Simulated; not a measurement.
# GaN/AlN: band offsets and transmission through a thin layer, part 3 of 3

Is the second crystal in GaN/AlN a barrier for electrons, for holes, or both? The lead is GaN zinc blende(111) and the layer set into it AlN zinc blende(111), on a common net of side 3.217 Å (+0.0 % and +3.4 % against typed lattice constants near PBE's). Layer spacings come from each crystal relaxed along the normal on that net, and the joins take bond lengths estimated from both crystals. The first steps treat the bulk crystals alone. PBEsol has lattice constants of its own, so the true strain differs. A measured valence offset exists (0.60 eV, GaN higher) and is compared at the end.

PBEsol DFT, plane waves, PAW files (the session's first sound run).

So far. Step 11 (Band offsets): The valence offset is -0.75 eV. The program warns that the averaged potential varies by up to 0.11 eV inside a window, over its limit of 0.03 eV, so these middles are not quite bulk-like. The climbs have opposite signs, a built-in field, so the offset depends on where the windows lie.

## 14. T(E) with relaxed joins, stack GaN 14 / AlN 12, barrier thickness 14.97 Å

This step: PBEsol DFT, plane waves, PAW files; ballistic transmission by layer matching, the first crystal as both leads.

T(E) again on the relaxed positions.

Input file input.yaml:

```yaml
crystal:
  lattice:
    - [3.217, 0.0, 0.0]
    - [-1.6085, 2.786003724, 0.0]
    - [1.6085, -0.928667908, 33.0374894679]
  atoms:
    - { symbol: "N", position: [7.37608e-05, -7.37608e-05, -0.0002221101] }
    - { symbol: Ga, position: [0.3269299814, 0.6730700186, 0.0192093498] }
    - { symbol: "N", position: [0.3072625805, 0.6927374195, 0.0782122585] }
    - { symbol: Ga, position: [0.6342026692, 0.3657973308, 0.0973919924] }
    - { symbol: "N", position: [0.614525161, 0.385474839, 0.156424517] }
    - { symbol: Ga, position: [-0.0585347503, 0.0585347503, 0.1756042508] }
    - { symbol: "N", position: [-0.0782122585, 0.0782122585, 0.2346367754] }
    - { symbol: Ga, position: [0.2487278302, 0.7512721698, 0.2538165093] }
    - { symbol: "N", position: [0.229050322, 0.770949678, 0.3128490339] }
    - { symbol: Ga, position: [0.5559904107, 0.4440095893, 0.3320287678] }
    - { symbol: "N", position: [0.5363129025, 0.4636870975, 0.3910612924] }
    - { symbol: Ga, position: [-0.1367470088, 0.1367470088, 0.4102410263] }
    - { symbol: "N", position: [-0.1564289691, 0.1564289691, 0.4692872885] }
    - { symbol: Ga, position: [0.1704745121, 0.8295254879, 0.4885767942] }
    - { symbol: "N", position: [0.1506708862, 0.8493291138, 0.5479876769] }
    - { symbol: Al, position: [0.4781745686, 0.5218254314, 0.5654764453] }
    - { symbol: "N", position: [0.4589940459, 0.5410059541, 0.6230172281] }
    - { symbol: Al, position: [-0.2136564945, 0.2136564945, 0.640968782] }
    - { symbol: "N", position: [-0.2328262971, 0.2328262971, 0.6984779255] }
    - { symbol: Al, position: [0.094530895, 0.905469105, 0.7164063079] }
    - { symbol: "N", position: [0.0753632267, 0.9246367733, 0.7739091986] }
    - { symbol: Al, position: [0.4027229614, 0.5972770386, 0.7918299218] }
    - { symbol: "N", position: [0.3835565438, 0.6164434562, 0.8493289478] }
    - { symbol: Al, position: [-0.2890872328, 0.2890872328, 0.8672602811] }
    - { symbol: "N", position: [-0.3082607881, 0.3082607881, 0.92478125] }
    - { symbol: Al, position: [0.0191428007, 0.9808571993, 0.9425704392] }
kpoints:
  mp_grid: { grid: [12, 12, 1] }
scf:
  occupations: { method: fixed }
  max_iter: 120
hamiltonian:
  xc: pbesol
output:
  eigenvalues: true
  transmission:
    leads: [[6, 8]]
    kpoints: [[0.0, 0.0]]
    e_range: [-1.5, 3.5]
    de: 0.06
  write_potential: true
  write_density: true
  volumetric_format: npy
checkpoint:
  write: relaxed.run
  compress: false
  write_wavefunctions: false
```

On the command line:

```
$ dft run input.yaml --threads 4 --pin off --max-ram 16384MiB --backend cpu --events-out ev --progress --plain --runs-dir out
```

Elapsed: 49 s, on 4 threads of Arm Neoverse V2, shared host; peak memory 1.5 GiB; 3.2 min of CPU time.

Numbers from this step:

| Item | Value |
| --- | --- |
| free energy | -34294.7331 eV |
| gap on the k-mesh | 1.880 eV |
| potential step in the lower lead | 36.6 meV |

One spin. Transmission, mean over the listed wavevectors against energy, zero at the highest filled level on the SCF mesh:

| energy (eV) | transmission, mean over the listed wavevectors |
| --- | --- |
| -1.50 | 0.792 |
| -1.32 | 0.850 |
| -1.14 | 0.963 |
| -0.96 | 1.12 |
| -0.84 | 0.873 |
| -0.66 | 0.444 |
| -0.48 | 0.214 |
| -0.30 | 0.104 |
| -0.12 | 0.0486 |
| 0.00 | 0.0250 |
| 0.06 | 0.0140 |
| 0.24 | 0 |
| 0.36 | 0 |
| 0.54 | 0 |
| 0.72 | 0 |
| 0.90 | 0 |
| 1.08 | 0 |
| 1.26 | 0 |
| 1.44 | 0 |
| 1.62 | 0 |
| 1.74 | 0.00272 |
| 1.92 | 0.00710 |
| 2.10 | 0.0130 |
| 2.28 | 0.0238 |
| 2.46 | 0.0463 |
| 2.64 | 0.0998 |
| 2.82 | 0.237 |
| 2.94 | 0.430 |
| 3.12 | 0.852 |
| 3.24 | 0.996 |
| 3.30 | 0.993 |
| 3.48 | 0.867 |

At the listed wavevectors the lead's channels close after +0.12 eV and open again at +1.68 eV (grid energies). At +1.88 eV, 0.2 eV over the upper of these grid energies, the mean transmission is 0.0061, and at -0.08 eV it is 0.040. In the worse lead the potential repeats within 37 meV, which the program flags as too much for a lead, so a field runs through the lead, as a polar stacking gives, or the lead is short.

## 15. Band offsets on the relaxed joins

This step: Band offsets by the line-up of averaged potentials, PBEsol DFT, plane waves, PAW files.

The spacings at the joins set the interface dipole, so the alignment is repeated on the relaxed stack.

Input file align.yaml:

```yaml
offset:
  left: { bulk: { run: GaN.run }, window: [5.804, 10.972], period: 2.5839 }
  right: { bulk: { run: AlN.run }, window: [22.438, 27.422], period: 2.4917 }
  interface: { run: relaxed.run, axis: 3 }
```

On the command line:

```
$ dft align-bands align.yaml -- --threads 4 --pin off
```

It took 0.09 s on 4 threads.

Numbers from this step:

- valence-band offset: -0.5711 eV
- conduction-band offset: 0.7779 eV
- line-up of the mean potentials: 0.3503 eV
- climb of the potential across the left window: -0.07265 eV
- climb of the potential across the right window: 0.07076 eV

The valence offset is -0.57 eV. The program warns that the averaged potential varies by up to 0.073 eV inside a window, over its limit of 0.03 eV, so these middles are not quite bulk-like. The climbs have opposite signs, a built-in field, so the offset depends on where the windows lie. By hand: the valence edge lies +4.246 eV from the mean potential in the first crystal and +3.325 eV in the second, and the means differ by +0.350 eV across the join, so the offset is (+3.325) − (+4.246) + (+0.350) = -0.571 eV.

## 16. A check of the settings

This step: PBEsol DFT, plane waves, PAW files; ballistic transmission by layer matching, the first crystal as both leads; changed: magnetization = {"spin_polarized": true}, basis.xc_grid = 2.

System of this step: GaN (14) / AlN (4). The cell holds 18 atoms: 9 N, 7 Ga and 2 Al. Cell: a = 3.217 Å, b = 3.217 Å, c = 23.071 Å, α = 90.0°, β = 90.0°, γ = 120.0°. Regions: 0: GaN, 14 atoms (7 N and 7 Ga); 1: AlN, 4 atoms (2 N and 2 Al). The structure's axis is c.

This run repeats an earlier one, its twin (the barrier run, GaN 14 / AlN 4), with three settings changed (starting moments or atoms, magnetization.spin_polarized, basis.xc_grid; files written aside). It is meant to test how the run responds, whether spin polarisation matters and whether the numerical route changes the result or only the time. Where the input is shown as a difference, that is against the step before, not the twin.

Input file input.yaml:

```yaml
crystal:
  lattice:
    - [3.217, 0.0, 0.0]
    - [-1.6085, 2.786003724, 0.0]
    - [0.0, 0.0, 23.0708675967]
  atoms:
    - { symbol: "N", position: [0.0, 0.0, 0.0], spin: 1.0 }
    - { symbol: Ga, position: [0.3333333333, 0.6666666667, 0.0274653848], spin: 1.0 }
    - { symbol: "N", position: [0.3333333333, 0.6666666667, 0.1119999781], spin: 2.0 }
    - { symbol: Ga, position: [0.6666666667, 0.3333333333, 0.1394653629], spin: 1.0 }
    - { symbol: "N", position: [0.6666666667, 0.3333333333, 0.2239999562], spin: 1.0 }
    - { symbol: Ga, position: [0.0, 0.0, 0.251465341], spin: 3.0 }
    - { symbol: "N", position: [0.0, 0.0, 0.3359999343], spin: 3.0 }
    - { symbol: Ga, position: [0.3333333333, 0.6666666667, 0.3634653191], spin: 3.0 }
    - { symbol: "N", position: [0.3333333333, 0.6666666667, 0.4479999125], spin: 1.0 }
    - { symbol: Ga, position: [0.6666666667, 0.3333333333, 0.4754652972], spin: 3.0 }
    - { symbol: "N", position: [0.6666666667, 0.3333333333, 0.5599998906], spin: 2.0 }
    - { symbol: Ga, position: [0.0, 0.0, 0.5874652753], spin: 2.0 }
    - { symbol: "N", position: [0.0, 0.0, 0.6719998687], spin: 2.0 }
    - { symbol: Ga, position: [0.3333333333, 0.6666666667, 0.6994652535], spin: 3.0 }
    - { symbol: "N", position: [0.3333333333, 0.6666666667, 0.783170124], spin: 3.0 }
    - { symbol: Al, position: [0.6666666667, 0.3333333333, 0.8087284999], spin: 2.0 }
    - { symbol: "N", position: [0.6666666667, 0.3333333333, 0.8911702006], spin: 3.0 }
    - { symbol: Al, position: [0.0, 0.0, 0.9167285765], spin: 2.0 }
kpoints:
  mp_grid: { grid: [12, 12, 1] }
scf:
  occupations: { method: fixed }
  max_iter: 120
hamiltonian:
  xc: pbesol
output:
  eigenvalues: true
  transmission:
    leads: [[6, 8]]
    kpoints: [[0.0, 0.0]]
    e_range: [-1.5, 3.5]
    de: 0.06
  write_potential: true
  write_density: true
  volumetric_format: npy
magnetization:
  spin_polarized: true
basis:
  xc_grid: 2
```

On the command line:

```
$ dft run input.yaml --threads 4 --pin off --max-ram 16384MiB --backend cpu --events-out ev --progress --plain --runs-dir out
```

It took 0.1 s on 4 threads; peak memory 0.079 GiB.

The program refused the input before any cycle.

The program's message: “Error: inconsistent input (scf.occupations.method, magnetization): a σ = 0 step fill (method: fixed, or a smearing width below the step floor) with no hard lock on the total moment puts the same N_el/ …”

## 17. The same cell, other settings: basis.ecutwfc = "550 eV"

This step: PBEsol DFT, plane waves, PAW files; ballistic transmission by layer matching, the first crystal as both leads; changed: basis.ecutwfc = "550 eV".

This run repeats an earlier one, its twin (the barrier run, GaN 14 / AlN 4), with one setting changed (basis.ecutwfc; files written aside). It is meant to test whether the cutoff is converged. Where the input is shown as a difference, that is against the step before, not the twin.

Input file input.yaml:

```yaml
crystal:
  lattice:
    - [3.217, 0.0, 0.0]
    - [-1.6085, 2.786003724, 0.0]
    - [0.0, 0.0, 23.0708675967]
  atoms:
    - { symbol: "N", position: [0.0, 0.0, 0.0] }
    - { symbol: Ga, position: [0.3333333333, 0.6666666667, 0.0274653848] }
    - { symbol: "N", position: [0.3333333333, 0.6666666667, 0.1119999781] }
    - { symbol: Ga, position: [0.6666666667, 0.3333333333, 0.1394653629] }
    - { symbol: "N", position: [0.6666666667, 0.3333333333, 0.2239999562] }
    - { symbol: Ga, position: [0.0, 0.0, 0.251465341] }
    - { symbol: "N", position: [0.0, 0.0, 0.3359999343] }
    - { symbol: Ga, position: [0.3333333333, 0.6666666667, 0.3634653191] }
    - { symbol: "N", position: [0.3333333333, 0.6666666667, 0.4479999125] }
    - { symbol: Ga, position: [0.6666666667, 0.3333333333, 0.4754652972] }
    - { symbol: "N", position: [0.6666666667, 0.3333333333, 0.5599998906] }
    - { symbol: Ga, position: [0.0, 0.0, 0.5874652753] }
    - { symbol: "N", position: [0.0, 0.0, 0.6719998687] }
    - { symbol: Ga, position: [0.3333333333, 0.6666666667, 0.6994652535] }
    - { symbol: "N", position: [0.3333333333, 0.6666666667, 0.783170124] }
    - { symbol: Al, position: [0.6666666667, 0.3333333333, 0.8087284999] }
    - { symbol: "N", position: [0.6666666667, 0.3333333333, 0.8911702006] }
    - { symbol: Al, position: [0.0, 0.0, 0.9167285765] }
kpoints:
  mp_grid: { grid: [12, 12, 1] }
scf:
  occupations: { method: fixed }
  max_iter: 120
hamiltonian:
  xc: pbesol
output:
  eigenvalues: true
  transmission:
    leads: [[6, 8]]
    kpoints: [[0.0, 0.0]]
    e_range: [-1.5, 3.5]
    de: 0.06
  write_potential: true
  write_density: true
  volumetric_format: npy
basis:
  ecutwfc: "550 eV"
```

It took 18 s on 4 threads; peak memory 1 GiB.

Numbers from this step:

| Quantity | Value |
| --- | --- |
| free energy | -30671.4864 eV |
| Fermi energy | 8.792 eV |
| gap on the k-mesh | 1.798 eV |
| potential step in the lower lead | 20.8 meV |

One spin. Table of transmission, mean over the listed wavevectors by energy, zero at the highest filled level on the SCF mesh:

energy (eV), transmission, mean over the listed wavevectors and a bar:
```
    -1.50      0.733 ###########################
    -1.38      0.718 ##########################
    -1.26      0.704 ##########################
    -1.08      0.683 #########################
    -0.96      0.678 #########################
    -0.84      0.690 #########################
    -0.72      0.681 #########################
    -0.54      0.644 ########################
    -0.42      0.616 #######################
    -0.30      0.583 #####################
    -0.18      0.538 ####################
     0.00      0.401 ###############
     0.12      0.077 ###
     0.24      0.000 
     0.36      0.000 
     0.54      0.000 
     0.66      0.000 
     0.78      0.000 
     0.90      0.000 
     1.08      0.000 
     1.20      0.000 
     1.32      0.000 
     1.44      0.000 
     1.62      0.000 
     1.74      0.237 #########
     1.86      0.386 ##############
     1.98      0.473 #################
     2.16      0.559 #####################
     2.28      0.604 ######################
     2.40      0.643 ########################
     2.52      0.677 #########################
     2.70      0.722 ##########################
     2.82      0.748 ###########################
     2.94      0.770 ############################
     3.06      0.787 #############################
     3.24      0.807 ##############################
     3.36      0.815 ##############################
     3.48      0.818 ##############################
```

The mean transmission between -1.50 and +3.48 eV is 0.437 against 0.437 in the twin: no change within 1 %, at 1.6 times the CPU time.

## 18. Summary of results

| Property | Result |
| --- | --- |
| valence-band offset (barrier less lead) | -0.748 eV |
| conduction-band offset (barrier less lead) | 0.601 eV |
| valence-band offset, relaxed joins | -0.571 eV |
| conduction-band offset, relaxed joins | 0.778 eV |

**Reading.** On joins as laid the valence offset is -0.75 eV and the conduction offset +0.60 eV. The second crystal's gap straddles the lead's (type I), so it is a barrier for electrons and for holes. The averaged potential climbs by up to 0.11 eV across a window, a built-in field, so the offset depends on where it is read. Relaxing the joins moves the cell's gap from 1.85 to 1.88 eV. The offsets join the lowest edges, whatever their valley, so carriers of one wavevector can meet a higher barrier. On relaxed joins the offsets are -0.57 and +0.78 eV, of the same type. Experiment puts the valence edge of GaN 0.60 ± 0.24 eV above that of AlN (photoemission on the polar wurtzite face, quoted from earlier work; Band offsets of non-polar A-plane GaN/AlN and AlN/GaN heterostructures measured by X-ray photoemission spectroscopy, 2014). This run gives +0.57 eV, within 0.1 eV of it. Strain and layer thickness needn't match the sample's. A semilocal functional narrows gaps, and that error enters the offsets. The transmission is the mean over the listed wavevectors alone, without spin-orbit coupling.

[Logs are printed without paths, hosts, clocks, repeated set-up lines and the standing remarks that a program may print on its own settings, such as how far it seeks lower states.]

[Hosts, paths, dates, database ids (printed as entryN), source tags and the programs' standing remarks are cut or masked in the printed files.]
